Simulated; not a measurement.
# armchair germanene nanoribbon (N = 10, H edges): bands under strain, part 2 of 3

Wanted: the relaxed geometry and the bands of the armchair germanene nanoribbon (N = 10, H edges).

DFT PBE, plane waves, PAW; relaxation of a wire's period (the session's first sound run).

So far. Step 2 (Relaxing the period): The cell's length comes to 7.005 Å with spin left out.

**3. The wire at its relaxed period**

This step: DFT PBE, plane waves, PAW; bands of a perfect wire.

At the relaxed period the bands are computed along the axis; those that cross an energy going forward count the channels that a perfect wire would open there.

Input file input.yaml:

```yaml
crystal:
  lattice:
    - [28.01, 0.0, 0.0]
    - [0.0, 7.67, 0.0]
    - [0.0, 0.0, 7.0049079484]
  atoms:
    - { symbol: Ge, position: [0.177922906, 0.547304229, 0.005995081] }
    - { symbol: Ge, position: [0.319675091, 0.542039375, 0.999320321] }
    - { symbol: Ge, position: [0.463942643, 0.543428465, 0.999729639] }
    - { symbol: Ge, position: [0.608023983, 0.545167746, 0.000798439] }
    - { symbol: Ge, position: [0.752230172, 0.544849369, 0.999950869] }
    - { symbol: Ge, position: [0.177922906, 0.452695771, 0.327338252] }
    - { symbol: Ge, position: [0.319675091, 0.457960625, 0.334013012] }
    - { symbol: Ge, position: [0.463942643, 0.456571535, 0.333603694] }
    - { symbol: Ge, position: [0.608023983, 0.454832254, 0.332534894] }
    - { symbol: Ge, position: [0.752230172, 0.455150631, 0.333382465] }
    - { symbol: H, position: [0.8686184, 0.497414031, 0.395619424] }
    - { symbol: H, position: [0.1313816, 0.502585969, 0.437713909] }
    - { symbol: Ge, position: [0.247769828, 0.544849369, 0.499950869] }
    - { symbol: Ge, position: [0.391976017, 0.545167746, 0.500798439] }
    - { symbol: Ge, position: [0.536057357, 0.543428465, 0.499729639] }
    - { symbol: Ge, position: [0.680324909, 0.542039375, 0.499320321] }
    - { symbol: Ge, position: [0.822077094, 0.547304229, 0.505995081] }
    - { symbol: Ge, position: [0.247769828, 0.455150631, 0.833382465] }
    - { symbol: Ge, position: [0.391976017, 0.454832254, 0.832534894] }
    - { symbol: Ge, position: [0.536057357, 0.456571535, 0.833603694] }
    - { symbol: Ge, position: [0.680324909, 0.457960625, 0.834013012] }
    - { symbol: Ge, position: [0.822077094, 0.452695771, 0.827338252] }
    - { symbol: H, position: [0.1313816, 0.497414031, 0.895619424] }
    - { symbol: H, position: [0.8686184, 0.502585969, 0.937713909] }
kpoints:
  mp_grid: { grid: [1, 1, 12] }
  band_path: { path: ["Γ", Z], npoints: 90 }
scf:
  occupations: { method: fermi_dirac, width: 0.05 }
hamiltonian:
  xc: pbe
output:
  dos: { e_range: [-5, 4] }
  write_potential: true
  write_density: true
  volumetric_format: npy
```

Command:

```sh
$ dft run input.yaml --threads 4 --pin off --max-ram 16384MiB --backend cpu --events-out ev --progress --plain --runs-dir out
```

Numbers of over 12 decimals in the logs are rounded to 6 here.

What it wrote:

```text
[...]
Crystal: 24 atoms, lattice volume = 1504.911 Å³
Basis set: ecut = 420 eV, 29463 PW (Γ)
Bands: 171, of which v1, the nominal top of the filled ones, is band 142 counted from 1 (141 counted from 0)
Symmetry: 4 space group operations
[...]
k-points: 7 of 12
[...]
SCF iter   1: F=—  HF=-85951.597087 eV  |F-HF|=—  |Δ(HF+E_count)|=         —  Δρ=1.37e-3  dr2=7.79e-2  ethr=1.77e-3  ⟨swp⟩=6.0  Hψ=4325  notcnv=0  defer=20
[...]
SCF iter  10: F=-85951.611288 eV  HF=-85951.611288 eV  |F-HF|=7.33e-8  |Δ(HF+E_count)|=   5.66e-7  Δρ=1.40e-6  dr2=3.79e-8  ethr=3.52e-11  ⟨swp⟩=13.7  Hψ=4204  notcnv=0
SCF 1 converged in 10 iterations: F = -85951.611288 eV  dr2 = 3.79e-8
[...]
NSCF: frozen V_eff on 91 k-points
WARN: The output density's exchange-correlation potential varies sharply where the density is thin. Do not read a vacuum level from v_tot or v_xc, or from such a field of the output density. On a cell that repeats whose density bears no net charge and no dipole along the vacuum's axis use v_es (v_loc + v_h of the components); under efield.dipole_correction with no amplitude use v_es + v_field, which holds any externa [...]
SCF converged after 10 iterations
Free energy (F): -85951.611288 eV
[...]
Internal energy: -85951.608308 eV  (E = F + TS)
E sigma→0 (E₀):  -85951.609798 eV
Entropy (-TS):   -0.002980 eV (-0.124 meV/atom)
Fermi energy:    -0.548946 eV
[...]
--- Band table (eV; the first three rows and the last of 7) ---
  k-point 0: bands = [... 138 lower, -1.2333, -1.1893, -0.8483, -0.7329, -0.3598, -0.2753, 0.0054, 0.1309, ... 25 higher]
  k-point 1: bands = [... 138 lower, -1.3204, -1.2768, -0.9829, -0.8430, -0.2587, -0.1384, 0.1071, 0.2076, ... 25 higher]
  k-point 2: bands = [... 138 lower, -1.4374, -1.3136, -1.2290, -1.0488, -0.0778, 0.1183, 0.1918, 0.3481, ... 25 higher]
  k-point 6: bands = [... 138 lower, -1.9104, -1.9104, -1.6920, -1.6920, 0.2696, 0.2696, 0.5991, 0.5991, ... 25 higher]
```

Elapsed: 5.2 min, on 4 threads of Arm Neoverse V1, shared host; peak memory 12 GiB.

Reading the cycles: dr2 is the Hartree energy of the density residual (eV), the measure of convergence; HF is the Harris–Foulkes estimate of the energy, which meets the free energy F at convergence.

This step gave:

- energy at zero smearing: -85951.6098 eV
- band gap: 0.3731 eV

Electronic bands along the path, in eV, zero at the Fermi level; v1 is the highest filled band, c1 the lowest empty one:

```
  point     v4     v3     v2     v1    c1    c2    c3    c4
      Γ  -0.68  -0.64  -0.30  -0.18  0.19  0.27  0.55  0.68
halfway  -1.01  -0.96  -0.81  -0.72  0.66  0.72  0.94  1.13
      Z  -1.36  -1.36  -1.14  -1.14  0.82  0.82  1.15  1.15
```

The gap is 0.373 eV, with spin left out.

On this path the gap is direct, 0.37 eV, with the valence top at Γ and the conduction bottom at Γ.

**4. Strain along the wire, period over the relaxed period 0.96**

This step: DFT PBE, plane waves, PAW; relaxation at a fixed period.

The period is set to 0.96 times the relaxed one and the atoms relax within it: strain changes bond lengths and angles, which shifts the bands against each other. Against the first PBE run of this kind, the mesh along the wire has 9 points against 12.

The cell differs from the one that the last finished run ended in (c 7.005 → 6.725 Å).

Edit input.yaml of step 3 so:

```diff
@@ -4,3 +4,3 @@
     - [0.0, 7.67, 0.0]
-    - [0.0, 0.0, 7.0049079484]
+    - [0.0, 0.0, 6.7247116305]
   atoms:
@@ -31,3 +31,3 @@
 kpoints:
-  mp_grid: { grid: [1, 1, 12] }
+  mp_grid: { grid: [1, 1, 9] }
   band_path: { path: ["Γ", Z], npoints: 90 }
@@ -37,6 +37,6 @@
   xc: pbe
+relax:
+  max_steps: 40
+  f_tol: 0.02
 output:
-  dos: { e_range: [-5, 4] }
-  write_potential: true
-  write_density: true
-  volumetric_format: npy
+  stress: true
```

What it wrote:

```text
Warning: output.stress: scf.convergence.dr2_threshold = 1e-7 eV (the SCF's general default) is looser than the 2.4e-9 eV advised for a printed stress (1e-10 eV for each atom of the cell: 24). What an SCF threshold leaves in a stress goes as its square root, and in the free energy as the threshold itself, and one threshold admits the most on a small cell: [figures from the program's tests cut] Every solve of this run  [...]
[...]
Crystal: 24 atoms, lattice volume = 1444.715 Å³
Basis set: ecut = 420 eV, 28199 PW (Γ), exchange–correlation on 384×108×90 points (8 copies of the dense FFT grid, shifted against one another)
Bands: 171, of which v1, the nominal top of the filled ones, is band 142 counted from 1 (141 counted from 0)
Symmetry: 4 space group operations
[...]
k-points: 5 of 9
[...]
SCF iter   1: F=—  HF=-85951.144508 eV  |F-HF|=—  |Δ(HF+E_count)|=         —  Δρ=1.33e-3  dr2=6.87e-2  ethr=1.77e-3  ⟨swp⟩=6.0  Hψ=3088  notcnv=0  defer=17
[...]
SCF iter   7: F=-85951.160467 eV  HF=-85951.160462 eV  |F-HF|=5.04e-6  |Δ(HF+E_count)|=   7.94e-5  Δρ=2.50e-5  dr2=8.69e-6  ethr=3.52e-9  ⟨swp⟩=3.0  Hψ=3274  notcnv=0
SCF 1 converged in 7 iterations: F = -85951.160467 eV  dr2 = 8.69e-6
[...]
relax step   1: F+E_penalty+E_count = -85951.16046728 eV  Δ(F+E_penalty+E_count) = +0.000e0 eV  max|allowed force component| = 5.502e-1 eV/Å  Δτ_max = 0.0000 Å  (7 SCF iters, dr2 threshold 1.00e-5 eV, accepted)
[...]
SCF iter   8: F=-85951.329000 eV  HF=-85951.328998 eV  |F-HF|=1.17e-6  |Δ(HF+E_count)|=   2.31e-6  Δρ=1.61e-5  dr2=2.43e-6  ethr=6.66e-9  ⟨swp⟩=4.0  Hψ=2481  notcnv=0
SCF 2 converged in 8 iterations: F = -85951.329000 eV  dr2 = 2.43e-6
relax step   2: F+E_penalty+E_count = -85951.32899964 eV  Δ(F+E_penalty+E_count) = -1.685e-1 eV  max|allowed force component| = 1.002e-1 eV/Å  Δτ_max = 0.1635 Å  (8 SCF iters, dr2 threshold 1.89e-5 eV, accepted)
SCF iter   1: F=—  HF=-85951.346607 eV  |F-HF|=—  |Δ(HF+E_count)|=         —  Δρ=9.88e-4  dr2=1.03e-2  ethr=4.90e-5  ⟨swp⟩=2.8  Hψ=1311  notcnv=0  defer=80
[...]
SCF iter   8: F=-85951.344499 eV  HF=-85951.344499 eV  |F-HF|=1.86e-9  |Δ(HF+E_count)|=   2.26e-7  Δρ=2.24e-6  dr2=8.81e-8  ethr=2.21e-10  ⟨swp⟩=4.0  Hψ=2496  notcnv=0
SCF 3 converged in 8 iterations: F = -85951.344499 eV  dr2 = 8.81e-8
relax step   3: F+E_penalty+E_count = -85951.34449886 eV  Δ(F+E_penalty+E_count) = -1.550e-2 eV  max|allowed force component| = 3.194e-2 eV/Å  Δτ_max = 0.0418 Å  (8 SCF iters, dr2 threshold 6.28e-7 eV, accepted)
SCF iter   1: F=—  HF=-85951.345489 eV  |F-HF|=—  |Δ(HF+E_count)|=         —  Δρ=2.80e-4  dr2=8.36e-4  ethr=2.29e-6  ⟨swp⟩=2.0  Hψ=1300  notcnv=0  defer=80
[...]
SCF iter   7: F=-85951.345237 eV  HF=-85951.345237 eV  |F-HF|=1.08e-8  |Δ(HF+E_count)|=   7.57e-8  Δρ=2.71e-6  dr2=9.79e-8  ethr=3.52e-11  ⟨swp⟩=3.0  Hψ=2610  notcnv=0
SCF 4 converged in 7 iterations: F = -85951.345237 eV  dr2 = 9.79e-8
relax step   4: F+E_penalty+E_count = -85951.34523705 eV  Δ(F+E_penalty+E_count) = -7.382e-4 eV  max|allowed force component| = 6.339e-3 eV/Å  Δτ_max = 0.0081 Å  (7 SCF iters, accepted)
[...]
the band table was solved once a step of the walk had ended and its energy, with any forces and stress, was formed, with the checks that follow a solve (3747 applications of the Hamiltonian). They found nothing against the state; the energy, forces and stress were not computed again (output.eigenvalues in the input reference)
[...]
SCF converged after 7 iterations
Free energy (F): -85951.345237 eV
[...]
Internal energy: -85951.342989 eV  (E = F + TS)
E sigma→0 (E₀):  -85951.344113 eV
Entropy (-TS):   -0.002248 eV (-0.094 meV/atom)
Fermi energy:    -0.381379 eV
[...]
--- Forces (eV/Å), atoms counted from 1 ---
  atom   1  Ge     0.00244815     0.00409875     0.00208555
  atom   2  Ge    -0.00061219    -0.00219689     0.00119769
  atom   3  Ge     0.00062045    -0.00252214     0.00115240
  atom   4  Ge     0.00106966    -0.00224482     0.00111194
  atom   5  Ge     0.00265707    -0.00633921     0.00469847
  atom   6  Ge     0.00244815    -0.00409875    -0.00208555
  atom   7  Ge    -0.00061219     0.00219689    -0.00119769
  atom   8  Ge     0.00062045     0.00252214    -0.00115240
  atom   9  Ge     0.00106966     0.00224482    -0.00111194
  atom  10  Ge     0.00265707     0.00633921    -0.00469847
  atom  11  H     -0.00056037    -0.00246341    -0.00224788
  atom  12  H      0.00056037     0.00246341     0.00224788
  atom  13  Ge    -0.00265707    -0.00633921     0.00469847
  atom  14  Ge    -0.00106966    -0.00224482     0.00111194
  atom  15  Ge    -0.00062045    -0.00252214     0.00115240
  atom  16  Ge     0.00061219    -0.00219689     0.00119769
  atom  17  Ge    -0.00244815     0.00409875     0.00208555
  atom  18  Ge    -0.00265707     0.00633921    -0.00469847
  atom  19  Ge    -0.00106966     0.00224482    -0.00111194
  atom  20  Ge    -0.00062045     0.00252214    -0.00115240
  atom  21  Ge     0.00061219     0.00219689    -0.00119769
  atom  22  Ge    -0.00244815    -0.00409875    -0.00208555
  atom  23  H      0.00056037    -0.00246341    -0.00224788
  atom  24  H     -0.00056037     0.00246341     0.00224788
  max |Σ_I F_I| component: 1.73e-18 eV/Å
--- Stress (GPa, compression-positive) ---
       -0.001366      -0.000000       0.000000
       -0.000000       0.326912       0.007061
        0.000000       0.007061       1.459384
  P = ⅓ Tr σ = 0.5950 GPa (5.950 kbar)
--- Band table (eV; the first three rows and the last of 5) ---
  k-point 0: bands = [... 138 lower, -1.0263, -0.7189, -0.6294, -0.6271, -0.1454, -0.1243, 0.2046, 0.3596, ... 25 higher]
  k-point 1: bands = [... 138 lower, -1.1773, -0.9874, -0.8693, -0.7743, -0.0222, 0.1104, 0.3806, 0.3920, ... 25 higher]
  k-point 2: bands = [... 138 lower, -1.2909, -1.2561, -1.2246, -1.0552, 0.1946, 0.3297, 0.4732, 0.7446, ... 25 higher]
  k-point 4: bands = [... 138 lower, -1.9163, -1.6521, -1.6306, -1.4887, 0.3383, 0.4262, 0.6488, 0.8252, ... 25 higher]
--- Relaxed structure (4 steps of the walk, 4 accepted, 0 SCFs on fresh bases) ---
  F+E_penalty+E_count = -85951.34523705 eV   max|allowed force component| = 6.339e-3 eV/Å
  atoms:
    - { symbol: Ge, position: [0.172287, 0.546495, 0.000493211] }
    - { symbol: Ge, position: [0.317006, 0.543543, 0.996305] }
    - { symbol: Ge, position: [0.463430, 0.544959, 0.996774] }
    - { symbol: Ge, position: [0.609618, 0.546597, -0.00211909] }
    - { symbol: Ge, position: [0.755929, 0.546496, 0.996381] }
    - { symbol: Ge, position: [0.172287, 0.453505, 0.332840] }
    - { symbol: Ge, position: [0.317006, 0.456457, 0.337028] }
    - { symbol: Ge, position: [0.463430, 0.455041, 0.336559] }
    - { symbol: Ge, position: [0.609618, 0.453403, 0.335452] }
    - { symbol: Ge, position: [0.755929, 0.453504, 0.336952] }
    - { symbol: H, position: [0.872943, 0.496001, 0.377301] }
    - { symbol: H, position: [0.127057, 0.503999, 0.456032] }
    - { symbol: Ge, position: [0.244071, 0.546496, 0.496381] }
    - { symbol: Ge, position: [0.390382, 0.546597, 0.497881] }
    - { symbol: Ge, position: [0.536570, 0.544959, 0.496774] }
    - { symbol: Ge, position: [0.682994, 0.543543, 0.496305] }
    - { symbol: Ge, position: [0.827713, 0.546495, 0.500493] }
    - { symbol: Ge, position: [0.244071, 0.453504, 0.836952] }
    - { symbol: Ge, position: [0.390382, 0.453403, 0.835452] }
    - { symbol: Ge, position: [0.536570, 0.455041, 0.836559] }
    - { symbol: Ge, position: [0.682994, 0.456457, 0.837028] }
    - { symbol: Ge, position: [0.827713, 0.453505, 0.832840] }
    - { symbol: H, position: [0.127057, 0.496001, 0.877301] }
    - { symbol: H, position: [0.872943, 0.503999, 0.956032] }
```

Run time: 5.5 min. Hardware: 4 threads; peak memory 11 GiB.

Step by step:

```csv
step,energy less that of the first step (eV),largest force component (eV/Å)
1,0.0000,0.5502
2,-0.1685,0.1002
3,-0.1840,0.0319
4,-0.1848,0.0063
```

Forces are held to the 4 operations that the run works with; a distortion that breaks them can't arise in this run.

The atoms that moved most (Å):

| atom | dx | dy | dz | length |
| --- | --- | --- | --- | --- |
| H24 | 0.121 | 0.011 | 0.123 | 0.173 |
| H12 | -0.121 | 0.011 | 0.123 | 0.173 |
| H11 | 0.121 | -0.011 | -0.123 | 0.173 |
| H23 | -0.121 | -0.011 | -0.123 | 0.173 |
| Ge6 | -0.158 | 0.006 | 0.037 | 0.162 |
| Ge22 | 0.158 | 0.006 | 0.037 | 0.162 |
| Ge1 | -0.158 | -0.006 | -0.037 | 0.162 |
| Ge17 | 0.158 | -0.006 | -0.037 | 0.162 |

The relaxed structure:

```xyz
24
Lattice="28.0100 0.0000 0.0000 0.0000 7.6700 0.0000 0.0000 0.0000 6.7247" Properties=species:S:1:pos:R:3
Ge    4.8258    4.1916    0.0033
Ge    8.8793    4.1690    6.6999
Ge   12.9807    4.1798    6.7030
Ge   17.0754    4.1924   -0.0143
Ge   21.1736    4.1916    6.7004
Ge    4.8258    3.4784    2.2383
Ge    8.8793    3.5010    2.2664
Ge   12.9807    3.4902    2.2633
Ge   17.0754    3.4776    2.2558
Ge   21.1736    3.4784    2.2659
H    24.4511    3.8043    2.5372
H     3.5589    3.8657    3.0667
Ge    6.8364    4.1916    3.3380
Ge   10.9346    4.1924    3.3481
Ge   15.0293    4.1798    3.3407
Ge   19.1307    4.1690    3.3375
Ge   23.1842    4.1916    3.3657
Ge    6.8364    3.4784    5.6283
Ge   10.9346    3.4776    5.6182
Ge   15.0293    3.4902    5.6256
Ge   19.1307    3.5010    5.6288
Ge   23.1842    3.4784    5.6006
H     3.5589    3.8043    5.8996
H    24.4511    3.8657    6.4290
```

This step gave:

- energy at zero smearing: -85951.3441 eV
- band gap: 0.4817 eV

The electronic bands at the labelled points (eV, zero at the Fermi level; v1 is the highest filled band, c1 the lowest empty one):

```
  point     v4     v3     v2     v1    c1    c2    c3    c4
      Γ  -0.64  -0.34  -0.25  -0.25  0.24  0.26  0.59  0.74
halfway  -0.98  -0.96  -0.87  -0.75  0.63  0.70  0.94  1.12
      Z  -1.41  -1.41  -1.19  -1.19  0.76  0.76  1.12  1.12
```

The gap is 0.482 eV, against 0.373 eV under PBE at the relaxed period.

**5. At a strained period, period over the relaxed period 0.98**

The period is set to 0.98 times the relaxed one and the atoms relax within it: strain changes bond lengths and angles, which shifts the bands against each other. Against the first PBE run of this kind, the mesh along the wire has 9 points against 12.

The cell differs from the one that the last finished run ended in (c 6.725 → 6.865 Å).

Edit input.yaml of step 4 so:

```diff
@@ -4,3 +4,3 @@
     - [0.0, 7.67, 0.0]
-    - [0.0, 0.0, 6.7247116305]
+    - [0.0, 0.0, 6.8648097894]
   atoms:
```

What it wrote:

```text
[...]
Crystal: 24 atoms, lattice volume = 1474.813 Å³
Basis set: ecut = 420 eV, 28823 PW (Γ), exchange–correlation on 384×108×96 points (8 copies of the dense FFT grid, shifted against one another)
Bands: 171, of which v1, the nominal top of the filled ones, is band 142 counted from 1 (141 counted from 0)
Symmetry: 4 space group operations
[...]
- { symbol: H, position: [0.129190, 0.503443, 0.445477] }
[...]
- { symbol: Ge, position: [0.391219, 0.454190, 0.833926] }
    - { symbol: Ge, position: [0.536296, 0.455801, 0.834990] }
    - { symbol: Ge, position: [0.681580, 0.457184, 0.835381] }
    - { symbol: Ge, position: [0.824669, 0.453925, 0.830128] }
    - { symbol: H, position: [0.129190, 0.496557, 0.887857] }
    - { symbol: H, position: [0.870810, 0.503443, 0.945477] }
[key lines of the parts left out:]
SCF converged after 8 iterations
Free energy (F): -85951.548326 eV
Fermi energy:    -0.467510 eV
P = ⅓ Tr σ = 0.3530 GPa (3.530 kbar)
```

Wall time 5.4 min (4 threads); peak memory 12 GiB.

Step by step:

| step | energy less that of the first step (eV) | largest force component (eV/Å) |
| --- | --- | --- |
| 1 | 0.0000 | 0.2392 |
| 2 | -0.0364 | 0.0467 |
| 3 | -0.0397 | 0.0119 |

Forces are held to the 4 operations that the run works with; a distortion that breaks them can't arise in this run.

The atoms that moved most (Å):

```
atom      dx      dy      dz  length
 H24   0.061   0.007   0.053   0.082
 H12  -0.061   0.007   0.053   0.082
 H11   0.061  -0.007  -0.053   0.082
 H23  -0.061  -0.007  -0.053   0.082
 Ge6  -0.073   0.009   0.019   0.076
Ge22   0.073   0.009   0.019   0.076
 Ge1  -0.073  -0.009  -0.019   0.076
Ge17   0.073  -0.009  -0.019   0.076
```

The relaxed structure:

```xyz
24
Lattice="28.0100 0.0000 0.0000 0.0000 7.6700 0.0000 0.0000 0.0000 6.8648" Properties=species:S:1:pos:R:3
Ge    4.9110    4.1884    0.0220
Ge    8.9189    4.1634    6.8508
Ge   12.9884    4.1740    6.8534
Ge   17.0519    4.1864   -0.0041
Ge   21.1167    4.1871    6.8537
Ge    4.9110    3.4816    2.2663
Ge    8.9189    3.5066    2.3023
Ge   12.9884    3.4960    2.2996
Ge   17.0519    3.4836    2.2923
Ge   21.1167    3.4829    2.2994
H    24.3914    3.8086    2.6626
H     3.6186    3.8614    3.0581
Ge    6.8933    4.1871    3.4213
Ge   10.9581    4.1864    3.4283
Ge   15.0216    4.1740    3.4210
Ge   19.0911    4.1634    3.4184
Ge   23.0990    4.1884    3.4544
Ge    6.8933    3.4829    5.7318
Ge   10.9581    3.4836    5.7247
Ge   15.0216    3.4960    5.7321
Ge   19.0911    3.5066    5.7347
Ge   23.0990    3.4816    5.6987
H     3.6186    3.8086    6.0950
H    24.3914    3.8614    6.4905
```

The electronic bands at the labelled points (eV, zero at the Fermi level; v1 is the highest filled band, c1 the lowest empty one):

| point | v4 | v3 | v2 | v1 | c1 | c2 | c3 | c4 |
| --- | --- | --- | --- | --- | --- | --- | --- | --- |
| Γ | -0.67 | -0.49 | -0.28 | -0.21 | 0.21 | 0.27 | 0.57 | 0.71 |
| halfway | -1.01 | -0.96 | -0.84 | -0.73 | 0.65 | 0.72 | 0.95 | 1.13 |
| Z | -1.38 | -1.38 | -1.16 | -1.16 | 0.79 | 0.79 | 1.15 | 1.15 |

The gap is 0.423 eV, against 0.373 eV under PBE at the relaxed period.

[end of part 2 of 3]

[Logs are printed without paths, hosts, clocks, repeated set-up lines and the standing remarks that a program may print on its own settings, such as how far it seeks lower states.]

[Hosts, paths, dates, database ids (printed as entryN), source tags and the programs' standing remarks are cut or masked in the printed files.]
